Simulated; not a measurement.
# What other settings do to the phonons of Sc3BC (built on the sites of a database entry of Sc3InC), part 2 of 2

Which inputs matter for the phonons of Sc3BC (built on the sites of a database entry of Sc3InC), and which break the run?

DFT LDA, scalar-relativistic, plane waves, PAW.

So far, highest frequency on the path or at a solved wavevector (cm⁻¹): step 3 (phonons on a q mesh) 666.

The structure was built from a prototype and need not be the compound's stable phase.

## 4. Test: a typed displacement of 0.3 Å

The change under test: a typed displacement of 0.3 Å. A short step drowns in force noise and a long one picks up anharmonic terms. Against the base run the input also has finite displacements, to which this key belongs, in place of linear response, in the unit cell and a cap on SCF iterations.

Contents of input.yaml:

```yaml
crystal:
  lattice:
    - [4.2666960729, 0.0, 0.0]
    - [0.0, 4.2666960729, 0.0]
    - [0.0, 0.0, 4.2666960729]
  atoms:
    - { symbol: Sc, position: [0.5, 0.0, 0.5] }
    - { symbol: Sc, position: [0.0, 0.5, 0.5] }
    - { symbol: Sc, position: [0.5, 0.5, 0.0] }
    - { symbol: B, position: [0.0, 0.0, 0.0] }
    - { symbol: C, position: [0.5, 0.5, 0.5] }
kpoints:
  mp_grid: { grid: [8, 8, 8] }
hamiltonian:
  xc: lda
scf:
  occupations: { method: methfessel_paxton, width: 0.2 }
  max_iter: 80
output:
  eigenvalues: true
phonons:
  method: fd
  supercell: [1, 1, 1]
  amplitude: 0.3
```

Launch:

```
dft run input.yaml --threads 8 --pin off --max-ram 14336MiB --backend cpu --events-out ev --progress --plain --runs-dir out
```

Numbers of over 12 decimals in the logs are rounded to 6 here.

Output:

```text
[...]
Crystal: 5 atoms, lattice volume = 77.674 Å³
Basis set: ecut = 420 eV, 1503 PW (Γ)
Bands: 25, of which v1, the nominal top of the filled ones, is band 20 counted from 1 (19 counted from 0)
Symmetry: 48 space group operations
k-points: 35 of 512
[...]
SCF iter   1: F=—  HF=-6660.663934 eV  |F-HF|=—  |Δ(HF+E_count)|=         —  Δρ=1.06e-2  dr2=1.77e-1  ethr=1.77e-3  ⟨swp⟩=4.1  Hψ=3513  notcnv=0
[...]
SCF iter   9: F=-6660.618242 eV  HF=-6660.618242 eV  |F-HF|=3.64e-12  |Δ(HF+E_count)|=  1.49e-10  S|Δr|=    0.00e0  Δρ=1.42e-7  dr2=1.62e-11  ethr=2.50e-12  ⟨swp⟩=6.1  Hψ=2845  notcnv=0
SCF 1 converged in 9 iterations: F = -6660.618242 eV  dr2 = 1.62e-11
[...]
Symmetry: 6 space group operations
k-points: 65 of 512 (time reversal used)
[...]
SCF iter  10: F=-6660.601524 eV  HF=-6660.601524 eV  |F-HF|=7.28e-12  |Δ(HF+E_count)|=  8.19e-12  S|Δr|=    0.00e0  Δρ=9.16e-8  dr2=9.21e-12  ethr=1.00e-12  ⟨swp⟩=4.0  Hψ=4856  notcnv=0
SCF 2 converged in 10 iterations: F = -6660.601524 eV  dr2 = 9.21e-12
[...]
SCF iter  10: F=-6660.082676 eV  HF=-6660.082676 eV  |F-HF|=4.55e-12  |Δ(HF+E_count)|=  9.73e-11  S|Δr|=    0.00e0  Δρ=1.91e-7  dr2=2.49e-11  ethr=1.00e-12  ⟨swp⟩=4.0  Hψ=5033  notcnv=0
SCF 3 converged in 10 iterations: F = -6660.082676 eV  dr2 = 2.49e-11
Symmetry: 2 space group operations
k-points: 150 of 512 (time reversal used)
[...]
SCF iter  11: F=-6660.221490 eV  HF=-6660.221490 eV  |F-HF|=1.46e-11  |Δ(HF+E_count)|=  5.64e-11  S|Δr|=    0.00e0  Δρ=1.57e-7  dr2=2.76e-11  ethr=1.00e-12  ⟨swp⟩=4.0  Hψ=11561  notcnv=0
SCF 4 converged in 11 iterations: F = -6660.221490 eV  dr2 = 2.76e-11
the harmonic batch is solved at displacements of 0.0375 Å and a dr2 threshold of 1.0e-9 eV too, to whose constants those of the typed 0.3 Å and 1.0e-9 eV are held (scf.occupations.method, Limitations)
SCF iter   1: F=—  HF=-6660.663934 eV  |F-HF|=—  |Δ(HF+E_count)|=         —  Δρ=1.06e-2  dr2=1.77e-1  ethr=1.77e-3  ⟨swp⟩=4.1  Hψ=3513  notcnv=0
[...]
SCF iter   9: F=-6660.618242 eV  HF=-6660.618242 eV  |F-HF|=3.64e-12  |Δ(HF+E_count)|=  1.49e-10  S|Δr|=    0.00e0  Δρ=1.42e-7  dr2=1.62e-11  ethr=2.50e-12  ⟨swp⟩=6.1  Hψ=2845  notcnv=0
SCF 5 converged in 9 iterations: F = -6660.618242 eV  dr2 = 1.62e-11
[...]
SCF iter   8: F=-6660.618083 eV  HF=-6660.618083 eV  |F-HF|=3.64e-12  |Δ(HF+E_count)|=  2.91e-11  S|Δr|=    0.00e0  Δρ=1.60e-7  dr2=1.97e-11  ethr=1.00e-12  ⟨swp⟩=4.0  Hψ=4872  notcnv=0
SCF 6 converged in 8 iterations: F = -6660.618083 eV  dr2 = 1.97e-11
[...]
SCF iter   8: F=-6660.610549 eV  HF=-6660.610549 eV  |F-HF|=8.19e-12  |Δ(HF+E_count)|=  6.00e-11  S|Δr|=    0.00e0  Δρ=1.43e-7  dr2=1.85e-11  ethr=1.00e-12  ⟨swp⟩=4.0  Hψ=5003  notcnv=0
SCF 7 converged in 8 iterations: F = -6660.610549 eV  dr2 = 1.85e-11
[...]
SCF iter   8: F=-6660.612323 eV  HF=-6660.612323 eV  |F-HF|=3.09e-11  |Δ(HF+E_count)|=  6.00e-11  S|Δr|=    0.00e0  Δρ=2.46e-7  dr2=5.41e-11  ethr=1.00e-12  ⟨swp⟩=4.1  Hψ=11558  notcnv=0
SCF 8 converged in 8 iterations: F = -6660.612323 eV  dr2 = 5.41e-11
WARN: the harmonic batch is taken at displacements of 0.0375 Å and a dr2 threshold of 1.0e-9 eV from here on, in place of the typed 0.3 Å and 1.0e-9 eV, a step that its levels, its solves or its constants may not bear out (scf.occupations.method, Limitations); of what is allowed (1 % of a squared frequency or a pattern's product, and what the solves leave) the two part by 75.66
[...]
SCF iter   1: F=—  HF=-6660.663934 eV  |F-HF|=—  |Δ(HF+E_count)|=         —  Δρ=1.06e-2  dr2=1.77e-1  ethr=1.77e-3  ⟨swp⟩=4.1  Hψ=3513  notcnv=0
[...]
SCF iter   9: F=-6660.618242 eV  HF=-6660.618242 eV  |F-HF|=3.64e-12  |Δ(HF+E_count)|=  1.49e-10  S|Δr|=    0.00e0  Δρ=1.42e-7  dr2=1.62e-11  ethr=2.50e-12  ⟨swp⟩=6.1  Hψ=2845  notcnv=0
SCF 9 converged in 9 iterations: F = -6660.618242 eV  dr2 = 1.62e-11
[...]
SCF iter   7: F=-6660.618202 eV  HF=-6660.618202 eV  |F-HF|=1.64e-11  |Δ(HF+E_count)|=  3.00e-11  S|Δr|=    0.00e0  Δρ=3.66e-7  dr2=8.73e-11  ethr=1.00e-12  ⟨swp⟩=4.2  Hψ=5067  notcnv=0
SCF 10 converged in 7 iterations: F = -6660.618202 eV  dr2 = 8.73e-11
[...]
SCF iter   8: F=-6660.616322 eV  HF=-6660.616322 eV  |F-HF|=2.73e-12  |Δ(HF+E_count)|=  4.55e-12  S|Δr|=    0.00e0  Δρ=8.34e-8  dr2=5.70e-12  ethr=1.00e-12  ⟨swp⟩=4.0  Hψ=4878  notcnv=0
SCF 11 converged in 8 iterations: F = -6660.616322 eV  dr2 = 5.70e-12
[...]
SCF iter   8: F=-6660.616763 eV  HF=-6660.616763 eV  |F-HF|=1.27e-11  |Δ(HF+E_count)|=  6.73e-11  S|Δr|=    0.00e0  Δρ=1.75e-7  dr2=2.44e-11  ethr=1.00e-12  ⟨swp⟩=4.0  Hψ=11482  notcnv=0
SCF 12 converged in 8 iterations: F = -6660.616763 eV  dr2 = 2.44e-11
the harmonic batch is taken at displacements of 0.01875 Å and a dr2 threshold of 1.0e-9 eV from here on, in place of 0.0375 Å and 1.0e-9 eV, a step that its levels, its solves or its constants may not bear out (scf.occupations.method, Limitations); of what is allowed (1 % of a squared frequency or a pattern's product, and what the solves leave) the two part by 0.81
SCF converged after 9 iterations
[...]
Free energy (F): -6660.618242 eV
[...]
Internal energy: -6660.627025 eV  (E = F + TS)
E sigma→0 (E₀):  -6660.620437 eV
Entropy (-TS):   0.008784 eV (1.757 meV/atom)
Fermi energy:    9.779264 eV
[...]
--- Band table (eV; the first three rows and the last of 35) ---
  k-point 0: bands = [... 16 lower, 9.2150, 9.7001, 9.7001, 9.7695, 9.7695, 9.7695, 11.8591, 11.8591, ... 1 higher]
  k-point 1: bands = [... 16 lower, 9.0851, 9.7157, 9.7355, 9.7355, 9.8182, 9.8377, 11.4624, 11.9762, ... 1 higher]
  k-point 2: bands = [... 16 lower, 8.8466, 9.0017, 9.6110, 9.6110, 9.9465, 10.2198, 11.4436, 12.2906, ... 1 higher]
  k-point 34: bands = [... 16 lower, 5.8338, 9.3752, 9.3752, 9.3752, 11.6671, 11.6671, 11.6671, 11.8513, ... 1 higher]
--- Phonons: 3 displaced members + reference (amplitude 0.01875 Å, Σ member SCF iterations 23) ---
  symmetry images taken by strict's conditions (phonons.symmetry_images: auto; settled by no image being taken that strict refuses)
  ASR residual: 3.295e-3 → 0.000e0 eV/Å²; symmetrization residual: 2.262e-3 eV/Å²
  largest component of a force at the reference: 5.1e-29 eV/Å
  ASR residual per site (eV/Å²): 2.61e-3 2.61e-3 2.61e-3 7.72e-4 3.29e-3
[...]
```

Wall time 14 s (8 threads of Intel Xeon Platinum 8488C (Sapphire Rapids), shared host); peak memory 0.63 GiB.

Numbers from this step:

* sum-rule residual before enforcement: 0.003295 eV/Å²
* highest optical mode at the zone centre (no LO-TO term): 547.7 cm⁻¹
* lowest optical zone-centre mode: -126.5 cm⁻¹

Patterns of degenerate modes are one choice out of their space. Modes at Γ, with each element's share of the kinetic energy (negative means imaginary):

```tsv
mode	frequency (cm⁻¹)	symmetry	Sc %	B %	C %
1	-126.5	T1u	19	78	3
2	-126.5	T1u	19	78	3
3	-126.5	T1u	19	78	3
4	0.0	acoustic	86	7	8
5	0.0	acoustic	86	7	8
6	0.0	acoustic	86	7	8
7	114.3	T2u	100	0	0
8	114.3	T2u	100	0	0
9	114.3	T2u	100	0	0
10	329.5	T1u	75	14	11
11	329.5	T1u	75	14	11
12	329.5	T1u	75	14	11
13	547.7	T1u	20	1	79
14	547.7	T1u	20	1	79
15	547.7	T1u	20	1	79
```

With finite displacements and a typed displacement of 0.3 Å in place of linear response, the modes at Γ move by up to 0.3 cm⁻¹. The program judged the typed step too long and went on with 0.01875 Å, as its log says.

## 5. Test: Gaussian smearing 0.3 eV

The change under test: Gaussian smearing 0.3 eV. Smearing changes how the states near the Fermi level or the gap screen a displacement. Against the base run the input also has a 2×2×2 q mesh.

input.yaml, the sections that differ from step 4:

```yaml
scf:
  occupations: { method: gaussian, width: 0.3 }
phonons:
  method: dfpt
  qmesh: [2, 2, 2]
  temperatures: { t_max: 1000, t_step: 50 }
  qpath:
    path:
      - [[0.0, 0.0, 0.0], [0.0, 0.5, 0.0], [0.5, 0.5, 0.0], [0.0, 0.0, 0.0], [0.5, 0.5, 0.5], [0.0, 0.5, 0.0]]
      - [[0.5, 0.5, 0.5], [0.5, 0.5, 0.0]]
    npoints: 10
# crystal, kpoints, hamiltonian, output: as in step 4
```

Output:

```text
[...]
Crystal: 5 atoms, lattice volume = 77.674 Å³
Basis set: ecut = 420 eV, 1503 PW (Γ), exchange–correlation on 60×60×60 points (8 copies of the dense FFT grid, shifted against one another)
Bands: 25, of which v1, the nominal top of the filled ones, is band 20 counted from 1 (19 counted from 0)
Symmetry: 48 space group operations
k-points: 35 of 512
[...]
SCF iter   1: F=—  HF=-6660.683350 eV  |F-HF|=—  |Δ(HF+E_count)|=         —  Δρ=1.05e-2  dr2=1.70e-1  ethr=1.77e-3  ⟨swp⟩=4.0  Hψ=3509  notcnv=0
[...]
SCF iter  10: F=-6660.640637 eV  HF=-6660.640637 eV  |F-HF|=9.09e-13  |Δ(HF+E_count)|=  2.73e-12  Δρ=3.51e-8  dr2=7.92e-13  ethr=1.00e-12  ⟨swp⟩=6.0  Hψ=3257  notcnv=0
SCF 1 converged in 10 iterations: F = -6660.640637 eV  dr2 = 7.92e-13
[...]
SCF iter   2: F=-6660.640637 eV  HF=-6660.640637 eV  |F-HF|=1.82e-12  |Δ(HF+E_count)|=   5.19e-7  Δρ=3.48e-8  dr2=9.64e-13  ethr=1.00e-12  ⟨swp⟩=4.1  Hψ=2609  notcnv=0
SCF 2 converged in 2 iterations: F = -6660.640637 eV  dr2 = 9.64e-13
k-points: 75 of 512 (irreducible under 8 space group operations, time reversal used)
[...]
SCF iter   8: F=-6660.619772 eV  HF=-6660.619772 eV  |F-HF|=6.37e-12  |Δ(HF+E_count)|=  6.37e-12  Δρ=1.00e-7  dr2=9.03e-12  ethr=1.00e-12  ⟨swp⟩=7.2  Hψ=4925  notcnv=0
[...]
SCF 3 converged in 8 iterations: F = -6660.619772 eV  dr2 = 9.03e-12
[...]
SCF converged after 10 iterations
Free energy (F): -6660.640637 eV
[...]
Internal energy: -6660.587400 eV  (E = F + TS)
E sigma→0 (E₀):  -6660.614018 eV
Entropy (-TS):   -0.053237 eV (-10.647 meV/atom)
Fermi energy:    9.870558 eV
[...]
--- Band table (eV; the first three rows and the last of 35) ---
  k-point 0: bands = [... 16 lower, 9.2233, 9.7040, 9.7040, 9.7825, 9.7825, 9.7825, 11.8475, 11.8475, ... 1 higher]
  k-point 1: bands = [... 16 lower, 9.0960, 9.7227, 9.7426, 9.7426, 9.8313, 9.8416, 11.4544, 11.9713, ... 1 higher]
  k-point 2: bands = [... 16 lower, 8.8601, 9.0053, 9.6111, 9.6111, 9.9601, 10.2241, 11.4430, 12.2949, ... 1 higher]
  k-point 34: bands = [... 16 lower, 5.8486, 9.3628, 9.3628, 9.3628, 11.6781, 11.6781, 11.6781, 11.8638, ... 1 higher]
[...]
ASR residual: 2.312e-5 → 0.000e0 eV/Å²; symmetrization residual: 1.465e-6 eV/Å²
  ASR residual per site (eV/Å²): 1.59e-5 1.59e-5 1.59e-5 1.74e-5 2.31e-5
[...]
--- Phonons (arbitrary-q DFPT): 4 irreducible q on the 2×2×2 mesh ---
[...]
interpolated dispersion: 62 rows × 15 modes
[...]
```

It took 50 s on 8 threads; peak memory 1.1 GiB; 6 min of CPU time.

This step gave:

- sum-rule residual before enforcement: 2.31e-5 eV/Å²
- lowest frequency on the path: -129.3 cm⁻¹
- highest frequency on the path or at a solved wavevector: 660.1 cm⁻¹
- highest optical mode at the zone centre (no LO-TO term): 563.7 cm⁻¹
- lowest optical zone-centre mode: -113.2 cm⁻¹
- lowest mode on the q mesh (acoustic modes at Γ apart): -129.3 cm⁻¹

Frequencies (cm⁻¹) solved at each irreducible wavevector; negative means imaginary. Frequencies by wavevector, by row:

```tsv
q in reciprocal lattice units	star	mode 1	mode 2	mode 3	mode 4	mode 13	mode 14	mode 15
0 0 0	1	-113.2	-113.2	-113.2	0	563.7	563.7	563.7
0 0 -0.5	3	-17.6	-17.6	86.1	86.1	587.8	587.8	660
0 -0.5 -0.5	3	-129.3	52.8	52.8	136.9	594.6	651.1	651.1
-0.5 -0.5 -0.5	1	-126.5	-126.5	-126.5	60.7	650.8	650.8	650.8
```

Patterns of degenerate modes are one choice out of their space. Modes at Γ, with each element's share of the kinetic energy (negative means imaginary):

```tsv
mode	frequency (cm⁻¹)	symmetry	Sc %	B %	C %
1	-113.2	T1u	19	79	2
2	-113.2	T1u	19	79	2
3	-113.2	T1u	19	79	2
4	0.0	acoustic	86	7	8
5	0.0	acoustic	86	7	8
6	0.0	acoustic	86	7	8
7	120.5	T2u	100	0	0
8	120.5	T2u	100	0	0
9	120.5	T2u	100	0	0
10	329.1	T1u	76	13	11
11	329.1	T1u	76	13	11
12	329.1	T1u	76	13	11
13	563.7	T1u	20	1	80
14	563.7	T1u	20	1	80
15	563.7	T1u	20	1	80
```

With Gaussian smearing 0.3 eV the modes at Γ move by up to 16.3 cm⁻¹.

## 6. Outcome

* highest optical mode at the zone centre (no LO-TO term), base: 547 cm⁻¹
* lowest optical zone-centre mode, base: -127 cm⁻¹
* highest optical mode at the zone centre (no LO-TO term), a typed displacement of 0.3 Å: 548 cm⁻¹
* lowest optical zone-centre mode, a typed displacement of 0.3 Å: -126 cm⁻¹
* highest optical mode at the zone centre (no LO-TO term), Gaussian smearing 0.3 eV: 564 cm⁻¹
* lowest optical zone-centre mode, Gaussian smearing 0.3 eV: -113 cm⁻¹

**Reading.** Of the tests that ran, the largest move (16.3 cm⁻¹) comes with Gaussian smearing 0.3 eV. With finite displacements and a typed displacement of 0.3 Å in place of linear response, the modes at Γ move by up to 0.3 cm⁻¹. The program judged the typed step too long and went on with 0.01875 Å, as its log says. With Gaussian smearing 0.3 eV the modes at Γ move by up to 16.3 cm⁻¹. The base run itself has imaginary modes: it ran to its end, but the structure is not a minimum. With no gap, or one that is small against the smearing, the frequencies hang on the k mesh and the smearing, most of all near Kohn anomalies. The starting cell was built on a prototype and not taken from a measurement, so the phase need not exist. These are harmonic frequencies at zero temperature: anharmonic shifts, linewidths and thermal expansion are left out.

[Logs are printed without paths, hosts, clocks, repeated set-up lines and the standing remarks that a program may print on its own settings, such as how far it seeks lower states.]

[Hosts, paths, dates, database ids (printed as entryN), source tags and the programs' standing remarks are cut or masked in the printed files.]
